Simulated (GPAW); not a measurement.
Two runs on CsH (honeycomb monolayer).

The cell holds 2 atoms: 1 Cs and 1 H. Its edges and angles: a = 4.908 Å, b = 4.908 Å, c = 11.400 Å, α = 90.0°, β = 90.0°, γ = 120.0°. Vacuum lies along c.

```xyz
2
Lattice="4.9077 0.0000 0.0000 -2.4539 4.2502 0.0000 0.0000 0.0000 11.4000" Properties=species:S:1:pos:R:3
Cs    0.0000    2.8335    5.6938
H     2.4539    1.4167    5.7061
```

The structure was relaxed with LDA. The runs that relaxed it are not among those shown. Spin-orbit coupling is left out unless a run names it.

The first (GPAW, one-shot HSE06 on LDA, PAW, 6×6×1 mesh, static) moved the gap on the mesh from 2.45 eV to 3.32 eV.

**Question.** What gap does the second give (GPAW, G0W0 on LDA, extrapolated in the cutoff, PAW, 6×6×1 mesh, screening to 80 eV, full frequency, Hilbert transform)?

5.17 eV, that is +1.84 eV from the first. The hybrid holds a fixed share of exchange, while G0W0 computes the screening of this system.

These stock PAW sets were not made for GW.

In the G0W0, extrapolated in the cutoff run levels were corrected at 3 k points alone, so a gap called «on the mesh» is the least over those, and an edge elsewhere would be missed.

Measured cost of this study's runs, whether or not they are used above (GPAW, CsH, 2 atoms, cutoff 600 eV), all on 4 MPI ranks of Arm Neoverse V1, shared host:

| run | level | k-mesh | bands | screening cutoff | frequencies | wall time |
| --- | --- | --- | --- | --- | --- | --- |
| SCF | LDA | 9×9×1 | – | – | – | 8.8 s |
| states at fixed density | LDA | 6×6×1 | 396 | – | – | 7.6 min |
| hybrid levels | HSE06 on LDA | 6×6×1 | – | – | – | 4.3 s |
| G0W0 | LDA | 6×6×1 | – | 80 eV | full frequency | 12 min |

Each time is that of one step. Some steps read the files of earlier runs, which need not all be listed here.

[Paths, hosts, dates, memory and timing lines, banners, echoed tables and standing remarks are left out of the program output.]

[Logs are printed without paths, hosts, clocks, repeated set-up lines and the standing remarks that a program may print on its own settings, such as how far it seeks lower states.]

[Runs of the session that timed out or met a known fault of the program may be left out.]

[Hosts, paths, dates, database ids (printed as entryN), source tags and the programs' standing remarks are cut or masked in the printed files.]
